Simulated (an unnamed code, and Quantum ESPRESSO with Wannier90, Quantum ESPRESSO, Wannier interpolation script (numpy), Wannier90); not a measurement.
**Do two codes agree on the Hall response of 2H TaSe2 monolayer?**

Aim: run one cell of 2H TaSe2 monolayer through two programs and see how far the Hall conductivities agree.

Main program and level: unnamed code, and Quantum ESPRESSO with Wannier90; PBE, plane waves, spinors with spin–orbit coupling; Wannier interpolation.

This is a report of a sequence of runs, with most program output left out.

## (1) The structure

The cell holds 3 atoms: 1 Ta and 2 Se. Cell: a = 3.695 Å, b = 3.695 Å, c = 16.760 Å, α = 90.0°, β = 90.0°, γ = 120.0°. own sheet built from covalent radii, 13 A of vacuum; start for a relaxation. Vacuum lies along c.

 

## (2) Coarse relaxation

The built sheet is only a guess, so atoms and in-plane cell are relaxed first, cheaply: no spin–orbit coupling and a coarse mesh. The height of the cell is held.

input.yaml reads:

```yaml
crystal:
  lattice:
    - [3.6946, 0.0, 0.0]
    - [-1.8473, 3.199617, 0.0]
    - [0.0, 0.0, 16.76]
  atoms:
    - { symbol: Ta, position: [0.0, 0.0, 0.5] }
    - { symbol: Se, position: [0.33333333, 0.66666667, 0.61205341] }
    - { symbol: Se, position: [0.33333333, 0.66666667, 0.38794659] }
kpoints:
  mp_grid: { grid: [5, 5, 1] }
scf:
  occupations: { method: fermi_dirac, width: 0.05 }
  max_iter: 100
  lower_state_search: "off"
hamiltonian:
  xc: pbe
  pseudopotentials: { kind: paw, paw: { folder: soft_1 } }
relax:
  adjacent_minimum: "off"
  f_tol: 0.05
  max_steps: 40
  cell: { fix: [c, alpha, beta] }
```

Command:

```bash
> dft run input.yaml --threads 4 --pin off --max-ram 10240MiB --backend cpu --events-out ev --progress --plain --runs-dir out
```

It took 3.5 s on 4 threads of Arm Neoverse V2, shared host; peak memory 0.39 GiB; 12 s of CPU time.

The steps of the relaxation:

| step | energy less that of the first step (eV) | largest force component (eV/Å) | pressure (GPa) | volume (Å³) |
| --- | --- | --- | --- | --- |
| 1 | 0.0000 | 2.8024 | -6.60 | 198.13 |
| 2 | -0.9150 | 0.8120 | -3.27 | 192.57 |
| 3 | -1.1224 | 0.5589 | 1.19 | 174.00 |
| 4 | -1.1420 | 0.1494 | -0.22 | 175.43 |
| 5 | -1.1435 | 0.0026 | -0.03 | 175.81 |
| 6* | -1.1427 | 0.0020 | -0.03 | 175.81 |

Relaxation steps marked * repeat the geometry before them on a plane-wave basis chosen anew for their cell, so energy and pressure can jump there.

The run keeps the 12 symmetry operations that it works with, so distortions that break them were not tested.

| cell as run | before | after | change |
| --- | --- | --- | --- |
| a (Å) | 3.695 | 3.480 | -5.8 % |
| b (Å) | 3.695 | 3.480 | -5.8 % |

The atoms that moved most (Å, along periodic axes as changes of fractional coordinates times the final cell, across vacuum about the mean position):

| atom | dx | dy | dz | length |
| --- | --- | --- | --- | --- |
| Se3 | 0.000 | 0.000 | 0.209 | 0.209 |
| Se2 | 0.000 | 0.000 | -0.209 | 0.209 |

Final coordinates:

```xyz
3
Lattice="3.4803 0.0000 0.0000 -1.7402 3.0140 0.0000 0.0000 0.0000 16.7600" Properties=species:S:1:pos:R:3
Ta    0.0000    0.0000    8.3800
Se    0.0000    2.0094   10.0487
Se    0.0000    2.0094    6.7113
```

## (3) Relaxation

A finer mesh and a tighter force limit carry the relaxation on; a new start also renews the basis for the changed cell.

input.yaml, the sections that differ from step 2:

```yaml
crystal:
  lattice:
    - [3.4803213969, 0.0, 0.0]
    - [-1.7401606985, 3.0140467431, 0.0]
    - [0.0, 0.0, 16.76]
  atoms:
    - { symbol: Ta, position: [0.0, 0.0, 0.5] }
    - { symbol: Se, position: [0.3333333333, 0.6666666667, 0.5995623543] }
    - { symbol: Se, position: [0.3333333333, 0.6666666667, 0.4004376457] }
kpoints:
  mp_grid: { grid: [8, 8, 1] }
relax:
  adjacent_minimum: "off"
  f_tol: 0.01
  max_steps: 60
  cell: { fix: [c, alpha, beta] }
# scf, hamiltonian: as in step 2
```

The job ended after 3.5 s (4 threads; peak memory 0.37 GiB).

Step by step:

| step | energy less that of the first step (eV) | largest force component (eV/Å) | pressure (GPa) | volume (Å³) |
| --- | --- | --- | --- | --- |
| 1 | 0.0000 | 0.0797 | -0.01 | 175.81 |
| 2 | 0.0043 | 0.2413 | -0.19 | 173.30 |
| 3 | -0.0011 | 0.0056 | -0.02 | 174.91 |
| 4* | -0.0011 | 0.0055 | -0.02 | 174.91 |

Relaxation steps marked * repeat the geometry before them on a plane-wave basis chosen anew for their cell, so energy and pressure can jump there. Relaxation step 2 was tried and not accepted.

The run keeps the 12 symmetry operations that it works with, so distortions that break them were not tested.

| cell as run | before | after | change |
| --- | --- | --- | --- |
| a (Å) | 3.480 | 3.471 | -0.3 % |
| b (Å) | 3.480 | 3.471 | -0.3 % |

Final coordinates:

```xyz
3
Lattice="3.4714 0.0000 0.0000 -1.7357 3.0063 0.0000 0.0000 0.0000 16.7600" Properties=species:S:1:pos:R:3
Ta    0.0000    0.0000    8.3800
Se    0.0000    2.0042   10.0571
Se    0.0000    2.0042    6.7029
```

## (4) Self-consistent run, the unnamed code

Without spin–orbit coupling the spin Hall conductivity of a non-magnetic crystal vanishes, so the run uses two-component states. It also sets the energy scale for the windows of the Wannier step. A path through the zone is solved too, as a test for the model.

input.yaml reads:

```yaml
crystal:
  lattice:
    - [3.4714184775, 0.0, 0.0]
    - [-1.7357092388, 3.0063365887, 0.0]
    - [0.0, 0.0, 16.76]
  atoms:
    - { symbol: Ta, position: [0.0, 0.0, 0.5] }
    - { symbol: Se, position: [0.3333333333, 0.6666666667, 0.6000679444] }
    - { symbol: Se, position: [0.3333333333, 0.6666666667, 0.3999320556] }
kpoints:
  mp_grid: { grid: [7, 7, 1] }
  band_path:
    path:
      - [0.0, 0.0, 0.0]
      - [0.5, 0.0, 0.0]
      - [0.3333333333, 0.3333333333, 0.0]
      - [0.0, 0.0, 0.0]
    npoints: 15
scf:
  occupations: { method: fermi_dirac, width: 0.05 }
  n_extra_bands: 13
  max_iter: 120
  lower_state_search: "off"
hamiltonian:
  xc: pbe
  pseudopotentials: { kind: paw_fr, paw: { folder: soft_1 } }
magnetization:
  noncollinear: true
  spin_orbit: true
output:
  write_bands: true
  eigenvalues: true
checkpoint:
  write: ck
accuracy: medium
```

The job ended after 22 s (4 threads; peak memory 1 GiB).

This step gave:

```yaml
fermi_energy: 0.7605 eV
```

The run, held to time reversal, converged; its Fermi energy lies at 0.76 eV on this program's zero.

## (5) Topological invariants

The run restarts from the converged density, follows the filled states over planes of the zone, and reads parities where the symmetry of the state allows it.

input.yaml, the sections that differ from step 4:

```yaml
kpoints:
  mp_grid: { grid: [7, 7, 1] }
checkpoint:
  read: ck
output:
  topological_invariants: true
# crystal, scf, hamiltonian, magnetization, accuracy: as in step 4
```

Run time: 39 s. Hardware: 4 threads; peak memory 0.96 GiB; 2.3 min of CPU time.

Planes of the zone:

| normal | place | result |
| --- | --- | --- |
| b3 | centre | bands touch or are unresolved |

With an odd number of electrons, Kramers partners tie the last filled band to the next, so the system conducts and no index is defined.

## (6) Wannier functions

Hall sums need up to millions of k-points, far too many to solve directly. Wannier functions carry the Hamiltonian from a coarse mesh to any point. States in the frozen window are kept exactly on the mesh, and the wide outer window gives the s and p orbitals states to project on.

Trial orbitals: Ta 6s, Ta 5d, Se 4s and Se 4p (28 spinor functions). The windows are counted from the Fermi energy of the run before: outer to 11.6 eV above it, frozen to 3.0 eV.

Changes to input.yaml since step 5:

```diff
@@ -26,2 +26,10 @@
 output:
-  topological_invariants: true
+  wannier:
+    kmesh: [5, 5, 1]
+    projections:
+      - { species: Ta, l: s, shell: 6 }
+      - { species: Ta, l: d, shell: 5 }
+      - { species: Se, l: s, shell: 4 }
+      - { species: Se, l: p, shell: 4 }
+    seedname: w
+    disentanglement: { window: [-13.4, 12.35], frozen_window: [-13.4, 3.76] }
```

The job ended after 19 s (4 threads; peak memory 0.98 GiB).

The run warns that some states missed the solver's threshold; the test on the path below shows whether that reached the model.

The run wrote the overlaps, projections and energies for the next step.

## (7) Interpolation on dense meshes

The spin Berry curvature peaks sharply where spin–orbit coupling splits states near the Fermi energy, so the sum is repeated on finer meshes, and a temperature smooths the occupation step.

A script picks the subspace from the projections, lowers the spread by a short descent, and takes spin and orbital operators from the orthonormalised projections. Pairs of states closer than 0.02 eV are damped in the spin and orbital sums (the key broadening serves the optics alone). Meshes are rounded to multiples of the Wannier mesh, and the results are averaged over the point group, which imposes its zeros and equalities. The tops of the windows are set anew from the energies on the Wannier mesh. The cell holds 16.8 Å along the normal, vacuum included. Logs give S/cm of that cell; tables and results give the sheet's conductance, and components with a current or field along the normal have no meaning.

berry.in reads:

```
seed = w
model = projections
fermi_energy = 0.76052
temperature = 300
threads = 4
electrons = 17
meshes = 55 55 1  115 115 1  175 175 1
reduce_mesh = true
outer_window = -13.4 11.92
frozen_window = -13.4 3.76
subspace_iterations = 15
spread_steps = 150
start = atomic
broadening = 0.2
plane = -0.5 -0.5 -0.0  1 0 0  0 1 0
plane_points = 61
node_window = 0.2
node_mesh = 14
bands_file = bands.tsv
path = 0 0 0  0.5 0 0  0.33333333 0.33333333 0  0 0 0
check_window = 1.5
```

Command:

```bash
> python berry.py berry.in
```

Run time: 7.8 s. Hardware: 4 threads; peak memory 0.16 GiB; 16 s of CPU time.

The model follows the run's bands within 1.5 eV of the Fermi energy to 11 meV r.m.s. and 33 meV at worst, inside the 50 and 400 meV that were set as limits.

On the meshes from coarse to fine the spin Hall component z:xy at 300 K reads -0.234, -0.230 and -0.230 (hbar/e) e²/h. The last step changes it by under 1 %, so at the Fermi energy the sum has settled for this model.

T = 300 K, mesh [175, 175, 1]. Spin Hall conductivity, z:xy against shift of the Fermi energy, zero at the neutral filling:

shift of the Fermi energy (eV), spin Hall conductivity, z:xy ((hbar/e) e²/h) and a bar from the least value:
```
    -1.50      0.007 #######
    -1.40      0.077 #########
    -1.35      0.092 #########
    -1.25      0.109 ##########
    -1.20      0.132 ##########
    -1.10      0.644 ########################
    -1.00      0.846 ##############################
    -0.95      0.740 ###########################
    -0.85      0.340 ################
    -0.75      0.067 #########
    -0.70      0.032 ########
    -0.60      0.024 #######
    -0.55      0.023 #######
    -0.45      0.004 #######
    -0.35     -0.085 ####
    -0.30     -0.135 ###
    -0.20     -0.202 #
    -0.10     -0.238 
    -0.05     -0.241 
     0.00     -0.230 
     0.05     -0.209 #
     0.10     -0.194 #
     0.20     -0.189 #
     0.30     -0.196 #
     0.35     -0.202 #
     0.45     -0.210 #
     0.55     -0.178 ##
     0.60     -0.152 ##
     0.70     -0.096 ####
     0.75     -0.065 #####
     0.85     -0.013 ######
     0.95     -0.006 ######
     1.00     -0.006 ######
     1.10     -0.006 ######
     1.20     -0.006 ######
     1.25     -0.006 ######
     1.35     -0.006 ######
     1.40     -0.006 ######
     1.50     -0.006 ######
```

## (8) SCF on spinors, Quantum ESPRESSO

The second program starts from the same cell.

scf.in reads:

```
&control
  calculation = 'scf', prefix = 'w', outdir = './tmp', pseudo_dir = './pseudo'
/
&system
  ibrav = 0, nat = 3, ntyp = 2
  ecutwfc = 73
  occupations = 'smearing', smearing = 'fd', degauss = 0.003675
  nbnd = 59
  noncolin = .true., lspinorb = .true.
/
&electrons
  conv_thr = 1e-09, mixing_beta = 0.4, mixing_mode = 'local-TF', electron_maxstep = 100
/
CELL_PARAMETERS angstrom
 3.47141848 0.00000000 0.00000000
 -1.73570924 3.00633659 0.00000000
 0.00000000 0.00000000 16.76000000
ATOMIC_SPECIES
 Ta 1.0 Ta.upf
 Se 1.0 Se.upf
ATOMIC_POSITIONS crystal
 Ta 0.00000000 -0.00000000 0.50000000
 Se 0.33333333 0.66666667 0.60006794
 Se 0.33333333 0.66666667 0.39993206
K_POINTS automatic
 9 9 1 0 0 0
```

Command:

```bash
> OMP_NUM_THREADS=1 mpirun -n 4 pw.x -nk 4 -in scf.in > scf.out
```

Read from the output:

```
Fermi energy : 1.038 eV
```

The run, held to time reversal, converged; its Fermi energy lies at 1.04 eV on this program's zero.

## (9) Non-self-consistent run

This interface needs every point of a uniform mesh, without symmetry, and many empty states for the outer window.

nscf.in reads:

```
&control
  calculation = 'nscf', prefix = 'w', outdir = './tmp', pseudo_dir = './pseudo', verbosity = 'low'
/
&system
  ibrav = 0, nat = 3, ntyp = 2
  ecutwfc = 73
  occupations = 'smearing', smearing = 'fd', degauss = 0.003675
  nbnd = 122
  noncolin = .true., lspinorb = .true.
  nosym = .true., noinv = .true.
/
&electrons
  conv_thr = 1e-09, mixing_beta = 0.4, mixing_mode = 'local-TF', electron_maxstep = 100, diago_full_acc = .true.
/
CELL_PARAMETERS angstrom
 3.47141848 0.00000000 0.00000000
 -1.73570924 3.00633659 0.00000000
 0.00000000 0.00000000 16.76000000
ATOMIC_SPECIES
 Ta 1.0 Ta.upf
 Se 1.0 Se.upf
ATOMIC_POSITIONS crystal
 Ta 0.00000000 -0.00000000 0.50000000
 Se 0.33333333 0.66666667 0.60006794
 Se 0.33333333 0.66666667 0.39993206
K_POINTS crystal
25
 0.0000000000 0.0000000000 0.0000000000 0.04000000
 0.0000000000 0.2000000000 0.0000000000 0.04000000
 0.0000000000 0.4000000000 0.0000000000 0.04000000
 ... (the rest of the uniform mesh)
```

Command:

```bash
> OMP_NUM_THREADS=1 mpirun -n 4 pw.x -nk 4 -in nscf.in > nscf.out
```

## (10) The interface to Wannier90

Overlaps between neighbouring points give spreads and the position operator; the spin matrices serve the spin current.

pw2wan.in reads:

```
&inputpp
  outdir = './tmp', prefix = 'w', seedname = 'w'
  write_mmn = .true., write_amn = .true., write_spn = .true., spn_formatted = .true.
/
```

Command:

```bash
> OMP_NUM_THREADS=1 mpirun -n 4 pw2wannier90.x -in pw2wan.in > pw2wannier90.out
```

## (11) Wannier90

The subspace is chosen for smoothness across the zone with the frozen states kept; with no localisation steps the functions are the projections of the trial orbitals on that subspace.

w.win reads:

```
num_wann = 28
num_bands = 94
exclude_bands = 1-28
dis_win_max = 21.91
dis_froz_max = 4.04
dis_num_iter = 100
dis_conv_tol = 1e-7
dis_mix_ratio = 0.8
num_iter = 0
conv_tol = 1e-6
conv_window = 4
num_print_cycles = 50
guiding_centres = true
spinors = true
spn_formatted = true
write_u_matrices = true
begin projections
f=0.000000,-0.000000,0.500000:s;d
f=0.333333,0.666667,0.600068:s;p
f=0.333333,0.666667,0.399932:s;p
end projections
begin unit_cell_cart
ang
 3.47141848 0.00000000 0.00000000
 -1.73570924 3.00633659 0.00000000
 0.00000000 0.00000000 16.76000000
end unit_cell_cart
begin atoms_frac
Ta 0.00000000 -0.00000000 0.50000000
Se 0.33333333 0.66666667 0.60006794
Se 0.33333333 0.66666667 0.39993206
end atoms_frac
mp_grid = 5 5 1
begin kpoints
 0.0000000000 0.0000000000 0.0000000000
 0.0000000000 0.2000000000 0.0000000000
 0.0000000000 0.4000000000 0.0000000000
 ... (the rest of the uniform mesh)
end kpoints
```

Command:

```bash
> OMP_NUM_THREADS=1 mpirun -n 4 wannier90.x w > wannier90.out
```

Read from the output:

- gauge-invariant spread: 36.24 Å²
- diagonal spread: 0.1017 Å²
- off-diagonal spread: 11.22 Å²
- total spread: 47.56 Å²

Interpolated by postw90 (geninterp) along a path through the zone, the model misses the run's bands near the Fermi energy by 35 meV r.m.s. (136 meV at most).

## (12) Sums over the zone

The same sums are made on Wannier90's model.

A script takes Wannier90's subspace and gauge as they are, with no iterations of its own, and reads the exact spin matrices. Pairs of states closer than 0.02 eV are damped in the spin and orbital sums (the key broadening serves the optics alone). Meshes are rounded to multiples of the Wannier mesh, and the results are averaged over the point group, which imposes its zeros and equalities. The cell holds 16.8 Å along the normal, vacuum included. Logs give S/cm of that cell; tables and results give the sheet's conductance, and components with a current or field along the normal have no meaning.

berry.in reads:

```
seed = w
model = wannier90
reduce_mesh = true
fermi_energy = 1.03804
temperature = 300
threads = 4
electrons = 17
meshes = 55 55 1  115 115 1  175 175 1
outer_window = -13.2 21.91
frozen_window = -13.2 4.04
broadening = 0.1
plane = -0.5 -0.5 -0.0  1 0 0  0 1 0
plane_points = 61
node_window = 0.2
node_mesh = 14
```

Command:

```bash
> python berry.py berry.in
```

It took 5.2 s on 4 threads; peak memory 0.2 GiB; 13 s of CPU time.

The model follows the run's bands within 1.5 eV of the Fermi energy to 35 meV r.m.s. and 136 meV at worst, inside the 50 and 400 meV that were set as limits.

On the meshes from coarse to fine the spin Hall component z:xy at 300 K reads -0.227, -0.227 and -0.227 (hbar/e) e²/h. The last step changes it by under 1 %, so at the Fermi energy the sum has settled for this model.

## (13) The two chains compared

Potentials: PAW in the unnamed code, norm-conserving in Quantum ESPRESSO. Cutoffs 420 and 993.2 eV, self-consistent meshes 7×7×1 and 9×9×1, smearing 0.05 and 0.05 eV.

| quantity | unnamed code | Quantum ESPRESSO |
| --- | --- | --- |
| spin Hall conductivity ((hbar/e) e²/h) | -0.23 | -0.227 |
| miss along the path near the Fermi energy, r.m.s. (eV) | 0.01072 | 0.035 |

The runs together. The spin Hall conductivity by shift of the Fermi energy, zero at the neutral filling; values in (hbar/e) e²/h:

| shift of the Fermi energy (eV) | unnamed code | Quantum ESPRESSO |
| --- | --- | --- |
| -1.50 | 0.007 | -0.019 |
| -1.40 | 0.077 | -0.012 |
| -1.35 | 0.092 | 0.02 |
| -1.25 | 0.109 | 0.138 |
| -1.20 | 0.132 | 0.248 |
| -1.10 | 0.644 | 0.666 |
| -1.00 | 0.846 | 0.887 |
| -0.95 | 0.74 | 0.821 |
| -0.85 | 0.34 | 0.422 |
| -0.75 | 0.067 | 0.094 |
| -0.70 | 0.032 | 0.053 |
| -0.60 | 0.024 | 0.044 |
| -0.55 | 0.023 | 0.044 |
| -0.45 | 0.004 | 0.035 |
| -0.35 | -0.085 | -0.004 |
| -0.30 | -0.135 | -0.039 |
| -0.20 | -0.202 | -0.156 |
| -0.10 | -0.238 | -0.23 |
| -0.05 | -0.241 | -0.237 |
| 0.00 | -0.23 | -0.227 |
| 0.05 | -0.209 | -0.202 |
| 0.10 | -0.194 | -0.178 |
| 0.20 | -0.189 | -0.155 |
| 0.30 | -0.196 | -0.151 |
| 0.35 | -0.202 | -0.152 |
| 0.45 | -0.21 | -0.164 |
| 0.55 | -0.178 | -0.153 |
| 0.60 | -0.152 | -0.133 |
| 0.70 | -0.096 | -0.083 |
| 0.75 | -0.065 | -0.054 |
| 0.85 | -0.013 | 0.009 |
| 0.95 | -0.006 | 0.028 |
| 1.00 | -0.006 | 0.029 |
| 1.10 | -0.006 | 0.029 |
| 1.20 | -0.006 | 0.029 |
| 1.25 | -0.006 | 0.029 |
| 1.35 | -0.006 | 0.029 |
| 1.40 | -0.006 | 0.029 |
| 1.50 | -0.006 | 0.029 |

## (14) Size in conductance quanta

The log gives -52.5 (ħ/e) × S/cm for a cell 16.76 Å high. A sheet's conductance is that value times the height: -52.5 S/cm × 16.76×10⁻⁸ cm = -0.880×10⁻⁵ S. One quantum is e²/h = 3.874×10⁻⁵ S, so the sheet carries -0.227 (ħ/e) × e²/h, whatever the vacuum.

## (15) Results

| Property | Result |
| --- | --- |
| spin Hall conductivity, the unnamed code | -0.23 (hbar/e) e²/h |
| spin Hall conductivity, Quantum ESPRESSO | -0.227 (hbar/e) e²/h |

In words: The spin Hall conductivities, -0.23 and -0.227, differ by 1.3 % of the larger. Over the scan the two curves (z:xy) lie furthest apart at a shift of -1.20 eV (0.132 against 0.248), which is 13 % of the larger curve's peak. Both models are summed by one script on like meshes, so this tests the states and the Wannier functions, not the sum. The spin operators differ too: projected for the unnamed code, exact for Quantum ESPRESSO. Only the intrinsic part is computed; wherever there are carriers, scattering adds side-jump and skew parts of either sign.

[Logs and program files are shortened in this print: banners, set-up blocks, solver, clock and traceback lines can be left out without a mark of their own.]

[Logs are printed without paths, hosts, clocks, repeated set-up lines and the standing remarks that a program may print on its own settings, such as how far it seeks lower states.]

[Hosts, paths, dates, database ids (printed as entryN), source tags and the programs' standing remarks are cut or masked in the printed files.]

[Where a cell is said to come from a database of computed structures, the database is the Materials Project.]

[Lattice constants of own cells that a recipe calls measured were typed without a cited source.]

[This study's Quantum ESPRESSO runs used version 7.5.]
